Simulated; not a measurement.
## La on Ir(100): change of the work function

How does one ordered layer of La (hollow site) change the work function of Ir(100), and what dipole does each adsorbate carry?

Main program and level: unnamed code; plane-wave DFT, PBE, built-in PAW, in the first sound run; inputs show where later runs differ.

## 1. The structure

The cell holds 4 atoms: 4 Ir. Its edges and angles: a = 2.715 Å, b = 2.715 Å, c = 23.760 Å, α = 90.0°, β = 90.0°, γ = 90.0°. Vacuum lies along c.

## 2. The clean slab

The bare slab comes first, as the zero from which every change is counted. The two lowest layers are held at bulk places and the upper ones relax. The dipole correction removes the false field that a one-sided slab makes across the periodic vacuum, so each face gets a flat vacuum level of its own.

input.yaml reads:

```yaml
crystal:
  lattice:
    - [2.7152900398, 0.0, 0.0]
    - [0.0, 2.7152900398, 0.0]
    - [0.0, 0.0, 23.76]
  atoms:
    - { symbol: Ir, position: [0.5, 0.5, 0.3787878788] }
    - { symbol: Ir, position: [0.0, 0.0, 0.4595959596] }
    - { symbol: Ir, position: [0.5, 0.5, 0.5404040404] }
    - { symbol: Ir, position: [0.0, 0.0, 0.6212121212] }
kpoints:
  mp_grid: { grid: [11, 11, 1] }
hamiltonian:
  xc: pbe
scf:
  occupations: { method: fermi_dirac, width: 0.1 }
  convergence: { dr2_threshold: 1.0e-08 }
efield:
  axis: 3
  dipole_correction: true
  ramp_position: 0.97
  ramp_width: 0.06
relax:
  f_tol: 0.02
  max_steps: 60
  constraints: [{ sites: [0, 1] }]
output:
  write_potential: true
  write_density: true
  volumetric_format: npy
```

Started as:

```sh
$ dft run input.yaml --threads 4 --pin off --max-ram 6144MiB --backend cpu --events-out ev --progress --plain --runs-dir out
```

Numbers of over 12 decimals in the logs are rounded to 6 here.

Log:

```text
Engine: dft, aarch64-unknown-linux-gnu
Pseudopotentials: kind: paw
Pseudopotential: Ir, paw, valence charge 17, recommended cutoff 420 eV (normal), Ir.paw
Functional definition: PBE
  parameter kappa = 0.804
  parameter beta = 0.066725
  exchange = pbe_x(kappa = kappa, mu = beta*pi^2/3)
  correlation = pbe_c(beta = beta)
Crystal: 4 atoms, lattice volume = 175.178 Å³
Basis set: ecut = 420 eV, 3491 PW (Γ), exchange–correlation on 40×40×320 points (8 copies of the dense FFT grid, shifted against one another)
Bands: 41, of which v1, the nominal top of the filled ones, is band 34 counted from 1 (33 counted from 0)
Symmetry: 8 space group operations
k-points: 21 of 121
Non-local potential: Ir, projectors of the file, l = 0: 3, l = 1: 2, l = 2: 2, l = 3: 1
PAW form: soft (Blöchl's): semilocal exchange-correlation on the pseudo side does not see the compensation charge
PAW one-centre angular grid: Ir, 590 points (default); XC on 64 Gauss nodes
Initial density: superposition of atomic densities (neutral atoms: chi_scale 0, normalization atom), corrected by the library's trained network
Initial wavefunctions: pseudopotential atomic-orbital guess
Functional: x = pbe(κ = 0.804, μ = 0.219515), c = pbe(β = 0.066725)
SCF iter   1: F=—  HF=-47738.584378 eV  |F-HF|=—  |Δ(HF+E_count)|=         —  Δρ=7.02e-3  dr2=6.47e-1  ethr=1.77e-3  p=0.000 e·Å  D=3.95e-14 V/Å  ΔV_dip=-0.00 eV  dr2_dipole=9.02e-7  V_vac-E_F(+/−)=5.13/5.13 eV  ⟨swp⟩=8.0  Hψ=3854  notcnv=0
efield: sawtooth ramp at fractional position 0.9700 (set: `efield.ramp_position`, or a place that a band, a saddle search or an elastic batch's reference lends), width 0.0600; the density the first Hamiltonian is built on has a dipole p = 0.000 e·Å; the dipole correction subtracts the counter field D = 3.95e-14 V/Å, which shifts the + side's vacuum level by -0.00 eV against the − side's; the planar-averaged density in the ramp window peaks in size at 9.4e-7 e/Å³
preconditioner: auto → LDOS  [metal: Δε(μ)=0.019 eV  Ē_g=5.964 eV  σ=0.100 eV  W_gap=0.05  n_scr=28 (ndim 8)  ℏωp=16.8 eV  f_vac=0.604  D(μ)=5.51/eV (n_scr^D=38)  β→1.0]
SCF iter   2: F=—  HF=-47738.564760 eV  |F-HF|=—  |Δ(HF+E_count)|=   1.96e-2  Δρ=3.60e-3  dr2=3.62e-2  ethr=9.52e-4  p=-0.000 e·Å  D=-5.24e-5 V/Å  ΔV_dip=0.00 eV  dr2_dipole=8.06e-7  V_vac-E_F(+/−)=5.47/5.47 eV  ⟨swp⟩=2.4  Hψ=1196  notcnv=0  defer=1
SCF iter   3: F=—  HF=-47738.564211 eV  |F-HF|=—  |Δ(HF+E_count)|=   5.49e-4  Δρ=2.20e-3  dr2=2.18e-2  ethr=5.32e-5  p=-0.000 e·Å  D=-8.48e-6 V/Å  ΔV_dip=0.00 eV  dr2_dipole=7.94e-8  V_vac-E_F(+/−)=5.45/5.45 eV  ⟨swp⟩=3.1  Hψ=1782  notcnv=0  defer=1
SCF iter   4: F=—  HF=-47738.560125 eV  |F-HF|=—  |Δ(HF+E_count)|=   4.09e-3  Δρ=3.44e-4  dr2=3.36e-4  ethr=3.20e-5  p=-0.000 e·Å  D=-1.22e-5 V/Å  ΔV_dip=0.00 eV  dr2_dipole=3.89e-8  V_vac-E_F(+/−)=5.51/5.51 eV  ⟨swp⟩=2.0  Hψ=1265  notcnv=0  defer=1
SCF iter   5: F=—  HF=-47738.560137 eV  |F-HF|=—  |Δ(HF+E_count)|=   1.26e-5  Δρ=1.58e-4  dr2=1.77e-4  ethr=4.94e-7  p=-0.000 e·Å  D=-6.35e-6 V/Å  ΔV_dip=0.00 eV  dr2_dipole=6.19e-9  V_vac-E_F(+/−)=5.53/5.53 eV  ⟨swp⟩=3.0  Hψ=1658  notcnv=0  defer=1
SCF iter   6: F=—  HF=-47738.560118 eV  |F-HF|=—  |Δ(HF+E_count)|=   1.93e-5  Δρ=5.79e-5  dr2=8.80e-6  ethr=2.60e-7  p=-0.000 e·Å  D=-8.23e-7 V/Å  ΔV_dip=0.00 eV  dr2_dipole=2.86e-10  V_vac-E_F(+/−)=5.55/5.55 eV  ⟨swp⟩=2.0  Hψ=1260  notcnv=0  defer=1
SCF iter   7: F=—  HF=-47738.560160 eV  |F-HF|=—  |Δ(HF+E_count)|=   4.15e-5  Δρ=1.69e-5  dr2=6.58e-7  ethr=1.29e-8  p=-0.000 e·Å  D=-2.67e-7 V/Å  ΔV_dip=0.00 eV  dr2_dipole=1.72e-10  V_vac-E_F(+/−)=5.55/5.55 eV  ⟨swp⟩=2.8  Hψ=1533  notcnv=0  defer=1
SCF iter   8: F=—  HF=-47738.560161 eV  |F-HF|=—  |Δ(HF+E_count)|=   1.75e-6  Δρ=5.60e-6  dr2=7.29e-8  ethr=9.67e-10  p=-0.000 e·Å  D=-9.17e-8 V/Å  ΔV_dip=0.00 eV  dr2_dipole=1.41e-11  V_vac-E_F(+/−)=5.55/5.55 eV  ⟨swp⟩=2.4  Hψ=1435  notcnv=0  defer=1
SCF iter   9: F=-47738.560162 eV  HF=-47738.560161 eV  |F-HF|=1.85e-8  |Δ(HF+E_count)|=   9.74e-8  Δρ=1.56e-6  dr2=4.84e-9  ethr=1.47e-11  p=-0.000 e·Å  D=-5.29e-8 V/Å  ΔV_dip=0.00 eV  dr2_dipole=1.64e-12  V_vac-E_F(+/−)=5.55/5.55 eV  ⟨swp⟩=11.0  Hψ=6817  notcnv=0
SCF 1 converged in 9 iterations: F = -47738.560162 eV  dr2 = 4.84e-9
  greatest PAW one-centre occupation: 1.000 electrons in one spin orbital (limit 2), on the Ir atom at site 1 (counted from 0), in its partial waves of l = 0
relax step   1: F+E_penalty+E_count = -47738.56016151 eV  Δ(F+E_penalty+E_count) = +0.000e0 eV  max|allowed force component| = 8.575e-1 eV/Å  Δτ_max = 0.0000 Å  (9 SCF iters, accepted)
Initial density: handed on by an earlier stage of this run
Initial wavefunctions: those handed on with the density
iter 1 solved again at ethr=2.87e-4 eV; its pass at ethr=3.10e-3 eV (dr2=1.95e-1 eV) is discarded
SCF iter   1: F=—  HF=-47738.577530 eV  |F-HF|=—  |Δ(HF+E_count)|=         —  Δρ=5.24e-3  dr2=1.84e-1  ethr=2.87e-4  p=0.000 e·Å  D=1.70e-8 V/Å  ΔV_dip=-0.00 eV  dr2_dipole=5.01e-2  V_vac-E_F(+/−)=5.53/5.53 eV  ⟨swp⟩=2.0  Hψ=3250  notcnv=0  defer=1
efield: sawtooth ramp at fractional position 0.9700 (set: `efield.ramp_position`, or a place that a band, a saddle search or an elastic batch's reference lends), width 0.0600; the density the first Hamiltonian is built on has a dipole p = 0.000 e·Å; the dipole correction subtracts the counter field D = 1.70e-8 V/Å, which shifts the + side's vacuum level by -0.00 eV against the − side's; the planar-averaged density in the ramp window peaks in size at 5.0e-6 e/Å³
preconditioner: auto → LDOS  [metal: Δε(μ)=0.011 eV  Ē_g=6.069 eV  σ=0.100 eV  W_gap=0.03  n_scr=28 (ndim 8)  ℏωp=16.8 eV  f_vac=0.605  D(μ)=5.74/eV (n_scr^D=38)  β→1.0]
SCF iter   2: F=—  HF=-47738.577158 eV  |F-HF|=—  |Δ(HF+E_count)|=   3.73e-4  Δρ=2.77e-3  dr2=3.07e-2  ethr=2.71e-4  p=0.002 e·Å  D=2.18e-3 V/Å  ΔV_dip=-0.05 eV  dr2_dipole=1.14e-4  V_vac-E_F(+/−)=5.53/5.58 eV  ⟨swp⟩=2.0  Hψ=1377  notcnv=0  defer=1
SCF iter   3: F=—  HF=-47738.569072 eV  |F-HF|=—  |Δ(HF+E_count)|=   8.09e-3  Δρ=5.76e-4  dr2=1.57e-3  ethr=4.51e-5  p=0.001 e·Å  D=8.77e-4 V/Å  ΔV_dip=-0.02 eV  dr2_dipole=2.30e-4  V_vac-E_F(+/−)=5.56/5.58 eV  ⟨swp⟩=2.4  Hψ=1384  notcnv=0  defer=1
SCF iter   4: F=—  HF=-47738.568828 eV  |F-HF|=—  |Δ(HF+E_count)|=   2.44e-4  Δρ=1.79e-4  dr2=1.32e-4  ethr=2.31e-6  p=0.001 e·Å  D=8.01e-4 V/Å  ΔV_dip=-0.02 eV  dr2_dipole=1.18e-5  V_vac-E_F(+/−)=5.56/5.58 eV  ⟨swp⟩=2.9  Hψ=1579  notcnv=0  defer=1
[...]
SCF iter   2: F=—  HF=-47738.586947 eV  |F-HF|=—  |Δ(HF+E_count)|=   1.01e-3  Δρ=1.24e-3  dr2=7.43e-3  ethr=9.36e-5  p=-0.000 e·Å  D=-9.14e-5 V/Å  ΔV_dip=0.00 eV  dr2_dipole=4.11e-4  V_vac-E_F(+/−)=5.58/5.58 eV  ⟨swp⟩=2.0  Hψ=1370  notcnv=0  defer=1
SCF iter   3: F=—  HF=-47738.585300 eV  |F-HF|=—  |Δ(HF+E_count)|=   1.65e-3  Δρ=2.94e-4  dr2=4.73e-4  ethr=1.09e-5  p=0.000 e·Å  D=3.75e-4 V/Å  ΔV_dip=-0.01 eV  dr2_dipole=1.06e-4  V_vac-E_F(+/−)=5.57/5.58 eV  ⟨swp⟩=2.8  Hψ=1483  notcnv=0  defer=1
SCF iter   4: F=—  HF=-47738.585262 eV  |F-HF|=—  |Δ(HF+E_count)|=   3.87e-5  Δρ=8.64e-5  dr2=2.12e-5  ethr=6.96e-7  p=0.000 e·Å  D=3.21e-4 V/Å  ΔV_dip=-0.01 eV  dr2_dipole=2.28e-6  V_vac-E_F(+/−)=5.57/5.58 eV  ⟨swp⟩=2.4  Hψ=1401  notcnv=0  defer=1
SCF iter   5: F=—  HF=-47738.585282 eV  |F-HF|=—  |Δ(HF+E_count)|=   1.98e-5  Δρ=3.51e-5  dr2=1.43e-6  ethr=3.12e-8  p=0.000 e·Å  D=3.84e-4 V/Å  ΔV_dip=-0.01 eV  dr2_dipole=1.89e-9  V_vac-E_F(+/−)=5.57/5.58 eV  ⟨swp⟩=2.3  Hψ=1298  notcnv=0  defer=1
SCF iter   6: F=—  HF=-47738.585293 eV  |F-HF|=—  |Δ(HF+E_count)|=   1.10e-5  Δρ=9.20e-6  dr2=2.52e-7  ethr=2.11e-9  p=0.000 e·Å  D=4.40e-4 V/Å  ΔV_dip=-0.01 eV  dr2_dipole=2.57e-9  V_vac-E_F(+/−)=5.56/5.58 eV  ⟨swp⟩=2.2  Hψ=1520  notcnv=0  defer=1
SCF iter   7: F=—  HF=-47738.585293 eV  |F-HF|=—  |Δ(HF+E_count)|=   4.83e-7  Δρ=3.72e-6  dr2=4.57e-8  ethr=3.71e-10  p=0.000 e·Å  D=4.57e-4 V/Å  ΔV_dip=-0.01 eV  dr2_dipole=1.22e-11  V_vac-E_F(+/−)=5.56/5.57 eV  ⟨swp⟩=2.6  Hψ=1464  notcnv=0  defer=1
SCF iter   8: F=-47738.585293 eV  HF=-47738.585293 eV  |F-HF|=1.40e-8  |Δ(HF+E_count)|=   5.83e-8  Δρ=1.26e-6  dr2=5.38e-9  ethr=1.47e-11  p=0.000 e·Å  D=4.76e-4 V/Å  ΔV_dip=-0.01 eV  dr2_dipole=2.68e-10  V_vac-E_F(+/−)=5.56/5.57 eV  ⟨swp⟩=11.1  Hψ=6625  notcnv=0
SCF 3 converged in 8 iterations: F = -47738.585293 eV  dr2 = 5.38e-9
relax step   3: F+E_penalty+E_count = -47738.58529312 eV  Δ(F+E_penalty+E_count) = -1.642e-2 eV  max|allowed force component| = 3.401e-2 eV/Å  Δτ_max = 0.0287 Å  (8 SCF iters, accepted)
[...]
relax step   4: F+E_penalty+E_count = -47738.58520070 eV  Δ(F+E_penalty+E_count) = +9.242e-5 eV  max|allowed force component| = 2.848e-2 eV/Å  Δτ_max = 0.0091 Å  (7 SCF iters, rejected (line search))
SCF iter   1: F=—  HF=-47738.585387 eV  |F-HF|=—  |Δ(HF+E_count)|=         —  Δρ=3.78e-4  dr2=1.21e-3  ethr=1.42e-5  p=0.000 e·Å  D=5.01e-4 V/Å  ΔV_dip=-0.01 eV  dr2_dipole=3.97e-4  V_vac-E_F(+/−)=5.56/5.57 eV  ⟨swp⟩=2.1  Hψ=1721  notcnv=0  defer=1
efield: sawtooth ramp at fractional position 0.9700 (set: `efield.ramp_position`, or a place that a band, a saddle search or an elastic batch's reference lends), width 0.0600; the density the first Hamiltonian is built on has a dipole p = 0.000 e·Å; the dipole correction subtracts the counter field D = 5.01e-4 V/Å, which shifts the + side's vacuum level by -0.01 eV against the − side's; the planar-averaged density in the ramp window peaks in size at 4.2e-6 e/Å³
preconditioner: auto → LDOS  [metal: Δε(μ)=0.027 eV  Ē_g=6.023 eV  σ=0.100 eV  W_gap=0.07  n_scr=28 (ndim 8)  ℏωp=16.8 eV  f_vac=0.604  D(μ)=5.74/eV (n_scr^D=38)  β→1.0]
SCF iter   2: F=—  HF=-47738.585325 eV  |F-HF|=—  |Δ(HF+E_count)|=   6.21e-5  Δρ=1.09e-4  dr2=1.02e-4  ethr=1.77e-6  p=0.000 e·Å  D=4.51e-4 V/Å  ΔV_dip=-0.01 eV  dr2_dipole=2.77e-5  V_vac-E_F(+/−)=5.56/5.57 eV  ⟨swp⟩=2.0  Hψ=1367  notcnv=0  defer=1
SCF iter   3: F=—  HF=-47738.585329 eV  |F-HF|=—  |Δ(HF+E_count)|=   4.04e-6  Δρ=8.07e-5  dr2=2.26e-5  ethr=1.50e-7  p=0.000 e·Å  D=4.68e-4 V/Å  ΔV_dip=-0.01 eV  dr2_dipole=4.24e-8  V_vac-E_F(+/−)=5.56/5.57 eV  ⟨swp⟩=3.0  Hψ=1693  notcnv=0  defer=1
SCF iter   4: F=—  HF=-47738.585340 eV  |F-HF|=—  |Δ(HF+E_count)|=   1.13e-5  Δρ=1.43e-5  dr2=7.69e-7  ethr=3.33e-8  p=0.000 e·Å  D=4.52e-4 V/Å  ΔV_dip=-0.01 eV  dr2_dipole=1.37e-8  V_vac-E_F(+/−)=5.56/5.57 eV  ⟨swp⟩=2.4  Hψ=1450  notcnv=0  defer=1
SCF iter   5: F=—  HF=-47738.585351 eV  |F-HF|=—  |Δ(HF+E_count)|=   1.08e-5  Δρ=4.45e-6  dr2=3.67e-8  ethr=1.13e-9  p=0.000 e·Å  D=4.70e-4 V/Å  ΔV_dip=-0.01 eV  dr2_dipole=1.36e-9  V_vac-E_F(+/−)=5.56/5.57 eV  ⟨swp⟩=2.5  Hψ=1580  notcnv=0  defer=1
SCF iter   6: F=-47738.585351 eV  HF=-47738.585351 eV  |F-HF|=3.20e-8  |Δ(HF+E_count)|=   1.94e-7  Δρ=1.42e-6  dr2=7.63e-9  ethr=1.47e-11  p=0.000 e·Å  D=4.75e-4 V/Å  ΔV_dip=-0.01 eV  dr2_dipole=3.51e-10  V_vac-E_F(+/−)=5.56/5.57 eV  ⟨swp⟩=10.8  Hψ=6610  notcnv=0
SCF 5 converged in 6 iterations: F = -47738.585351 eV  dr2 = 7.63e-9
relax step   5: F+E_penalty+E_count = -47738.58535135 eV  Δ(F+E_penalty+E_count) = -5.823e-5 eV  max|allowed force component| = 3.086e-4 eV/Å  Δτ_max = 0.0035 Å  (6 SCF iters, accepted)
NSCF: frozen V_eff on 21 k-points
the band table was solved once a step of the walk had ended and its energy, with any forces and stress, was formed, with the checks that follow a solve (4279 applications of the Hamiltonian). They found nothing against the state; the energy, forces and stress were not computed again (output.eigenvalues in the input reference)
WARN: The output density's exchange-correlation potential varies sharply where the density is thin. Do not read a vacuum level from v_tot or v_xc, or from such a field of the output density. On a cell that repeats whose density bears no net charge and no dipole along the vacuum's axis use v_es (v_loc + v_h of the components); under efield.dipole_correction with no amplitude use v_es + v_field, which holds any externa [...]
SCF converged after 6 iterations
Free energy (F): -47738.585351 eV
Harris-Foulkes:  -47738.585351 eV  (|F-HF|=3.20e-8)
Internal energy: -47738.399720 eV  (E = F + TS)
E sigma→0 (E₀):  -47738.492536 eV
Entropy (-TS):   -0.185631 eV (-46.408 meV/atom)
Fermi energy:    4.533024 eV
Dipole field:    D = 0.000448 V/Å  (p = 0.000434 e·Å, saw-weighted, corrected)
Work function:   Φ+ = 5.5623 eV   Φ− = 5.5729 eV
Levels:          The Fermi level and band energies are counted from a zero that moves with the ramp; work functions are not
--- Per-component energies (eV) ---
  E_band       = -1742.847619
  E_kinetic    = 2485.639137
  E_local      = -108957.000603  (includes V_loc(G=0)·N_el)
  E_nonlocal   = 292.594751
  E_hartree    = 53278.981396
  E_xc         = -1067.334510
  E_vxc        = -1194.110120  (∫ρ·V_xc dr)
  E_paw        = -36893.863222  (= ΣΔE_a)
  E_vpaw       = -927.939207  (= ΣTr[D̂ρ^β])
  E_aug_tail   = 0.000225  (compensation charges beyond the density's cutoff)
  E_efield     = 0.000000  (sawtooth field / dipole correction)
  E_vefield    = -0.000236  (∫n·V_field dr)
  E_ewald      = 43122.583107
  E_smearing   = -0.185631  (= −TS)
  E_closure    = -0.000000  (closes the sum)
  Σ components = -47738.585351   (vs F -47738.585351, Δ=0.00e0)
--- Forces (eV/Å), atoms counted from 1 ---
  atom   1  Ir     0.00000000     0.00000000     0.62766888
  atom   2  Ir     0.00000000     0.00000000    -0.62706372
  atom   3  Ir    -0.00000000     0.00000000    -0.00030859
  atom   4  Ir    -0.00000000     0.00000000    -0.00027232
  max |Σ_I F_I| component: 2.42e-5 eV/Å
--- Band table (eV; the first three rows and the last of 21) ---
  k-point 0: bands = [... 30 lower, 3.1853, 3.6896, 4.3762, 4.4577, 4.4577, 4.6555, 5.3321, 5.5797, ... 3 higher]
  k-point 1: bands = [... 30 lower, 3.2180, 3.5807, 3.6199, 3.8227, 4.5951, 4.8457, 5.0581, 5.4072, ... 3 higher]
  k-point 2: bands = [... 30 lower, 3.1187, 3.3343, 3.3944, 3.4710, 4.3844, 4.6736, 4.7374, 5.3763, ... 3 higher]
  k-point 20: bands = [... 30 lower, 4.9491, 5.0186, 5.5535, 5.8362, 6.3439, 6.5302, 7.4516, 8.8027, ... 3 higher]
--- Relaxed structure (5 steps of the walk, 4 accepted, 0 SCFs on fresh bases) ---
  F+E_penalty+E_count = -47738.58535135 eV   max|allowed force component| = 3.086e-4 eV/Å
  atoms:
    - { symbol: Ir, position: [0.5, 0.5, 0.3787878788] }
    - { symbol: Ir, position: [0.0, 0.0, 0.4595959596] }
    - { symbol: Ir, position: [0.5, 0.5, 0.542406] }
    - { symbol: Ir, position: [0, 0.0, 0.620517] }
```

It took 55 s on 4 threads of Arm Neoverse N1, shared host; peak memory 0.49 GiB.

The steps of the relaxation:

```csv
step,energy less that of the first step (eV),largest force component (eV/Å)
1,0.0000,0.8575
2,-0.0087,0.6937
3,-0.0251,0.0340
4,-0.0250,0.0285
5,-0.0252,0.0003
```

Relaxation step 4 was tried and not accepted.

The run keeps the 8 symmetry operations that it works with, so distortions that break them were not tested.

The atoms that moved most (Å):

```csv
atom,dx,dy,dz,length
Ir3,0.000,0.000,0.048,0.048
Ir4,0.000,0.000,-0.017,0.017
```

Final coordinates:

```cif
data_structure
_symmetry_space_group_name_H-M 'P 1'
_symmetry_Int_Tables_number 1
_cell_length_a 2.7153
_cell_length_b 2.7153
_cell_length_c 23.7600
_cell_angle_alpha 90.000
_cell_angle_beta 90.000
_cell_angle_gamma 90.000
_cell_volume 175.18
loop_
_atom_site_label
_atom_site_type_symbol
_atom_site_fract_x
_atom_site_fract_y
_atom_site_fract_z
_atom_site_occupancy
Ir1 Ir 0.50000 0.50000 0.37879 1
Ir2 Ir 0.00000 0.00000 0.45960 1
Ir3 Ir 0.50000 0.50000 0.54241 1
Ir4 Ir 0.00000 0.00000 0.62052 1
```

Numbers from this step:

- energy at zero smearing: -47738.4925 eV
- work function, upper face: 5.562 eV
- dipole along the normal: 4.34e-4 e·Å

Running mean over 1.92 Å of the planar mean; the ramp of the sawtooth is left out. Table of electron's electrostatic potential energy less the Fermi level by z:

| z (Å) | electron's electrostatic potential energy less the Fermi level (eV) |
| --- | --- |
| 3.0 | 5.57 |
| 3.5 | 5.57 |
| 4.0 | 5.57 |
| 4.5 | 5.57 |
| 5.0 | 5.57 |
| 5.5 | 5.56 |
| 6.0 | 5.52 |
| 6.5 | 5.36 |
| 7.0 | 4.75 |
| 7.5 | 2.22 |
| 8.0 | -3.50 |
| 8.5 | -9.50 |
| 9.0 | -12.3 |
| 9.5 | -13.0 |
| 10.0 | -13.2 |
| 10.5 | -13.3 |
| 11.0 | -13.3 |
| 11.5 | -13.1 |
| 12.0 | -13.0 |
| 12.5 | -13.3 |
| 13.0 | -13.7 |
| 13.5 | -14.0 |
| 14.0 | -13.9 |
| 14.5 | -13.2 |
| 15.0 | -11.5 |
| 15.5 | -6.72 |
| 16.0 | -0.288 |
| 16.5 | 3.91 |
| 17.0 | 5.14 |
| 17.5 | 5.46 |
| 18.0 | 5.53 |
| 18.5 | 5.55 |
| 19.0 | 5.56 |
| 19.5 | 5.56 |
| 20.0 | 5.56 |
| 20.5 | 5.56 |

The relaxation took 5 steps and lowered the energy by 0.025 eV; the largest force on the free atoms ends at 3.1e-4 eV/Å.

The work function of the upper face is 5.56 eV.

[end of part 1 of 4]

[Logs are printed without paths, hosts, clocks, repeated set-up lines and the standing remarks that a program may print on its own settings, such as how far it seeks lower states.]

[Hosts, paths, dates, database ids (printed as entryN), source tags and the programs' standing remarks are cut or masked in the printed files.]

[Maps of the electrostatic potential energy from the program leave out the sawtooth potential of an applied field or a dipole correction, so their vacuum need not be flat; planar profiles and work functions include it.]
